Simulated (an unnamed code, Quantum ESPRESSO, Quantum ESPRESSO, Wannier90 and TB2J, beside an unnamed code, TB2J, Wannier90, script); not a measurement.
# free-standing square Re monolayer, spacing 3.069 A: exchange couplings from Wannier functions

Aim: the exchange couplings of free-standing square Re monolayer, spacing 3.069 A from a Wannier model by TB2J, checked against a sum over the plane-wave states themselves.

Program: Quantum ESPRESSO, Wannier90 and TB2J, beside the unnamed code. Level of theory: PBEsol, plane waves, collinear spins. Results are calculated unless marked as measured.

This account leaves out most program logs.

In doubt: couplings from runs with rigid moments are approximate, which would bear on exchange couplings and what follows from them.

### 1. The structure

The cell holds 1 atom: 1 Re. Its edges and angles: a = 3.069 Å, b = 3.069 Å, c = 14.000 Å, α = 90.0°, β = 90.0°, γ = 90.0°. model lattice. Vacuum lies along c.

 

### 2. Collinear state

Isotropic couplings come from the two spin channels of a collinear state, so this run has no spin–orbit coupling. It also sets the energy scale for the windows.

Starting order: parallel moments.

scf.in reads:

```
&control
  calculation = 'scf', prefix = 'w', outdir = './tmp', pseudo_dir = './pseudo'
/
&system
  ibrav = 0, nat = 1, ntyp = 1
  ecutwfc = 49
  occupations = 'smearing', smearing = 'gauss', degauss = 0.009996
  nbnd = 16
  nspin = 2
  starting_magnetization(1) = 0.100
/
&electrons
  conv_thr = 1e-09, mixing_beta = 0.4, mixing_mode = 'plain', electron_maxstep = 100
/
CELL_PARAMETERS angstrom
 3.06900000 0.00000000 0.00000000
 0.00000000 3.06900000 0.00000000
 0.00000000 0.00000000 14.00000000
ATOMIC_SPECIES
 Re 1.0 Re.upf
ATOMIC_POSITIONS crystal
 Re 0.00000000 0.00000000 0.50000000
K_POINTS automatic
 7 7 1 0 0 0
```

Run with:

```sh
$ OMP_NUM_THREADS=1 mpirun -n 2 pw.x -nk 2 -in scf.in > scf.out
```

Hardware: 2 MPI ranks of Arm Neoverse V2, shared host.

Read from the output:

| Item | Value |
| --- | --- |
| Fermi energy | -1.705 eV |
| magnetization | 2.07 μB |
| absolute magnetization | 2.08 μB |

Spin moment in the sphere by atom:

| atom | spin moment in the sphere (μB) |
| --- | --- |
| Re1 | 1.67 |

The run ends ferromagnetic, in the typed pattern.

### 3. States on the Wannier mesh

This interface needs every point of a uniform mesh, without symmetry, and many empty states for the outer window.

nscf.in reads:

```
&control
  calculation = 'nscf', prefix = 'w', outdir = './tmp', pseudo_dir = './pseudo', verbosity = 'low'
/
&system
  ibrav = 0, nat = 1, ntyp = 1
  ecutwfc = 49
  occupations = 'smearing', smearing = 'gauss', degauss = 0.009996
  nbnd = 45
  nspin = 2
  starting_magnetization(1) = 0.100
  nosym = .true., noinv = .true.
/
&electrons
  conv_thr = 1e-09, mixing_beta = 0.4, mixing_mode = 'plain', electron_maxstep = 100, diago_full_acc = .true.
/
CELL_PARAMETERS angstrom
 3.06900000 0.00000000 0.00000000
 0.00000000 3.06900000 0.00000000
 0.00000000 0.00000000 14.00000000
ATOMIC_SPECIES
 Re 1.0 Re.upf
ATOMIC_POSITIONS crystal
 Re 0.00000000 0.00000000 0.50000000
K_POINTS crystal
25
 0.0000000000 0.0000000000 0.0000000000 0.04000000
 0.0000000000 0.2000000000 0.0000000000 0.04000000
 0.0000000000 0.4000000000 0.0000000000 0.04000000
 ... (the rest of the uniform mesh)
```

Run with:

```sh
$ OMP_NUM_THREADS=1 mpirun -n 2 pw.x -nk 2 -in nscf.in > nscf.out
```

### 4. The interface to Wannier90, spin up

Overlaps and projections are written for Wannier90; the same call with spin_component = 'down' serves the other channel.

pw2wan.in reads:

```
&inputpp
  outdir = './tmp', prefix = 'w', seedname = 'w_up'
  write_mmn = .true., write_amn = .true., spin_component = 'up'
/
```

Run with:

```sh
$ OMP_NUM_THREADS=1 mpirun -n 2 pw2wannier90.x -in pw2wan.in > pw2wannier90_up.out
```

### 5. Wannier90, spin up

Wannier90 first disentangles the subspace, then fixes the gauge.

w_up.win reads:

```
num_wann = 9
num_bands = 41
exclude_bands = 1-4
dis_win_max = 23.92
dis_froz_max = 1.29
dis_num_iter = 200
dis_conv_tol = 1e-7
dis_mix_ratio = 0.8
num_iter = 100
conv_tol = 1e-6
conv_window = 4
num_print_cycles = 50
guiding_centres = true
write_hr = true
write_xyz = true
begin projections
f=0.000000,0.000000,0.500000:s;p;d
end projections
begin unit_cell_cart
ang
 3.06900000 0.00000000 0.00000000
 0.00000000 3.06900000 0.00000000
 0.00000000 0.00000000 14.00000000
end unit_cell_cart
begin atoms_frac
Re 0.00000000 0.00000000 0.50000000
end atoms_frac
mp_grid = 5 5 1
begin kpoints
 0.0000000000 0.0000000000 0.0000000000
 0.0000000000 0.2000000000 0.0000000000
 0.0000000000 0.4000000000 0.0000000000
 ... (the rest of the uniform mesh)
end kpoints
```

Run with:

```sh
$ OMP_NUM_THREADS=1 mpirun -n 2 wannier90.x w_up > wannier90_up.out
```

Hardware: 2 MPI ranks.

Read from the output:

```yaml
gauge_invariant_spread: 10.28 Å²
diagonal_spread: 0.002339 Å²
off_diagonal_spread: 2.825 Å²
total_spread: 13.11 Å²
```

Interpolated by postw90 (geninterp) along a path through the zone, the model misses the run's bands near the Fermi energy by 12 meV r.m.s. (61 meV at most).

### 6. Wannier90, spin down

w_dn.win is the same file as w_up.win; the overlaps are those of the other spin channel.

Run with:

```sh
$ OMP_NUM_THREADS=1 mpirun -n 2 wannier90.x w_dn > wannier90_dn.out
```

This step gave:

```
gauge-invariant spread : 10.13 Å²
diagonal spread        : 0.004179 Å²
off-diagonal spread    : 2.652 Å²
total spread           : 12.78 Å²
```

Interpolated by postw90 (geninterp) along a path through the zone, the model misses the run's bands near the Fermi energy by 22 meV r.m.s. (94 meV at most).

### 7. Couplings by TB2J, mesh 5×5×1

TB2J builds Green's functions from the two spin models and rotates the on-site exchange splitting of each magnetic atom.

Run with:

```sh
$ OMP_NUM_THREADS=1 wann2J.py --posfile POSCAR --efermi -1.7054 --kmesh 5 5 1 --elements Re --prefix_up w_up --prefix_down w_dn --emin -6.1 --nz 60 --rcut 8 --np 1 --output_path TB2J_results > tb2j.out
```

exchange.out, its first lines:

```text
==========================================================================================
Information:
Exchange parameters generated by TB2J 0.9.22
 Input from collinear Wannier90 data.
 Tight binding data from ./.
 Prefix of wannier function files:w_up and w_dn.
Warning: Please check if the noise level of Wannier function Hamiltonian to make sure it is much smaller than the exchange values.

Wannier90 WS interpolation: global ndegen Wigner-Seitz weights (scheme 1).

==========================================================================================
Cell (Angstrom):
3.06900000  0.00000000  0.00000000
0.00000000  3.06900000  0.00000000
0.00000000  0.00000000  14.00000000

==========================================================================================
Atoms:
(Note: charge and magmoms only count the wannier functions.)
Atom number        x             y             z       w_charge  w_magmom
Re1             0.00000000    0.00000000    7.00000000    6.8077    1.9164
Total                                                     6.8077    1.9164

==========================================================================================
Orbitals used in decomposition:
The name of the orbitals for the decomposition:
Re1 : ['orb_1', 'orb_2', 'orb_3', 'orb_4', 'orb_5', 'orb_6', 'orb_7', 'orb_8', 'orb_9']

==========================================================================================
Exchange:
    i      j          R        J_iso(meV)          vector          distance(A)
----------------------------------------------------------------------------------------
   Re1   Re1   ( -1,   0,   0) -313.3598   (-3.069,  0.000,  0.000)  3.069
J_iso: -313.3598
Combined J tensor (meV) [J = Jiso*I + DMI_antisymmetric + Jani_symmetric]:
[[-313.36    0.      0.  ]
 [   0.   -313.36    0.  ]
 [   0.      0.   -313.36]]
----------------------------------------------------------------------------------------
   Re1   Re1   (  0,  -1,   0) 370.8209   ( 0.000, -3.069,  0.000)  3.069
J_iso: 370.8209
Combined J tensor (meV) [J = Jiso*I + DMI_antisymmetric + Jani_symmetric]:
[[370.821   0.      0.   ]
 [  0.    370.821   0.   ]
 [  0.      0.    370.821]]
----------------------------------------------------------------------------------------
   Re1   Re1   (  0,   1,   0) 370.8209   ( 0.000,  3.069,  0.000)  3.069
J_iso: 370.8209
Combined J tensor (meV) [J = Jiso*I + DMI_antisymmetric + Jani_symmetric]:
[[370.821   0.      0.   ]
 [  0.    370.821   0.   ]
 [  0.      0.    370.821]]
----------------------------------------------------------------------------------------
   Re1   Re1   (  1,   0,   0) -313.3598   ( 3.069,  0.000,  0.000)  3.069
J_iso: -313.3598
Combined J tensor (meV) [J = Jiso*I + DMI_antisymmetric + Jani_symmetric]:
[[-313.36    0.      0.  ]
 [   0.   -313.36    0.  ]
 [   0.      0.   -313.36]]
----------------------------------------------------------------------------------------
```

### 8. Couplings by TB2J, mesh 7×7×1

A finer mesh tests the convergence of the sums.

Run with:

```sh
$ OMP_NUM_THREADS=1 wann2J.py --posfile POSCAR --efermi -1.7054 --kmesh 7 7 1 --elements Re --prefix_up w_up --prefix_down w_dn --emin -6.1 --nz 60 --rcut 8 --np 1 --output_path TB2J_results > tb2j.out
```

Hardware: 1 MPI rank.

From the coarser to the finer mesh the mean of the nearest shell goes from 28.7 to 20.7 meV, so these sums are not converged.

### 9. The force theorem without a model

The same theorem can be summed over the plane-wave states with the whole exchange field, which needs no model and serves as the reference.

input.yaml reads:

```yaml
crystal:
  lattice:
    - [3.069, 0.0, 0.0]
    - [0.0, 3.069, 0.0]
    - [0.0, 0.0, 14.0]
  atoms:
    - { symbol: Re, position: [0.0, 0.0, 0.5], spin: 1.0 }
magnetization:
  spin_polarized: true
kpoints:
  mp_grid: { grid: [7, 7, 1] }
scf:
  occupations: { method: fermi_dirac, width: 0.1 }
  max_iter: 120
hamiltonian:
  xc: pbesol
output:
  eigenstates:
    nscf_kmesh: { grid: [8, 8, 1] }
    top_band: c22
    exchange_couplings: { magnetic: [{ species: Re }], moments: rigid }
```

Run with:

```sh
$ dft run input.yaml --threads 2 --pin off --max-ram 5120MiB --backend cpu --events-out ev --progress --plain --runs-dir out
```

Elapsed: 7.3 s, on 2 threads; peak memory 0.4 GiB.

Both sets by shell (meV; means, or a range where the pairs of a shell differ clearly):

| pair | distance (Å) | pairs | TB2J | without a model |
| --- | --- | --- | --- | --- |
| Re-Re | 3.069 | 4 | -154 to 195 | -64.2 |
| Re-Re | 4.340 | 4 | 106 | 0.801 |
| Re-Re | 6.138 | 4 | 18.8 to 48.1 | 7.76 |

### 10. Results

- J of Re-Re at 3.069 Å, TB2J (E = −Σ J e·e, ordered pairs): -154 to 195 meV
- J of Re-Re at 3.069 Å, without a model: -64.2 meV
- r.m.s. difference over the listed pairs: 345 % of the reference

For the strongest shell of the reference, Re-Re at 3.069 Å, TB2J gives -154 to 195 meV and the sum without a model -64.2 meV; over all listed pairs the two differ by 345 % of the reference (r.m.s.). Bonds that the symmetry of this state makes equal differ in TB2J by up to 179 % of its largest coupling, so the Wannier model or TB2J's handling of it breaks the symmetry, and the couplings can't be used. TB2J takes the on-site part of the exchange splitting and leaves out spin-dependent hoppings, so its couplings hang on the Wannier functions; known faults of TB2J with misplaced Wannier centres can add to a miss. The reference is free of that choice, but its convergence in the mesh wasn't tested. Potentials (norm-conserving and PAW), meshes and smearings (0.136 and 0.1 eV) differ too, and the largest site moments are 1.67 and 2.06 μB. Summed over the listed shells with the signs of this state, the reference couplings are negative, so they speak against it. Both rotate rigid moments at a frozen potential, which can miss size and sign. The typed state was kept; it was not shown to be the lowest, and a real sample may order otherwise.

[Logs and program files are shortened in this print: banners, set-up blocks, solver, clock and traceback lines can be left out without a mark of their own.]

[Logs are printed without paths, hosts, clocks, repeated set-up lines and the standing remarks that a program may print on its own settings, such as how far it seeks lower states.]

[Hosts, paths, dates, database ids (printed as entryN), source tags and the programs' standing remarks are cut or masked in the printed files.]

[Where a cell is said to come from a database of computed structures, the database is the Materials Project.]

[Lattice constants of own cells that a recipe calls measured were typed without a cited source.]

[This study's Quantum ESPRESSO runs used version 7.5.]
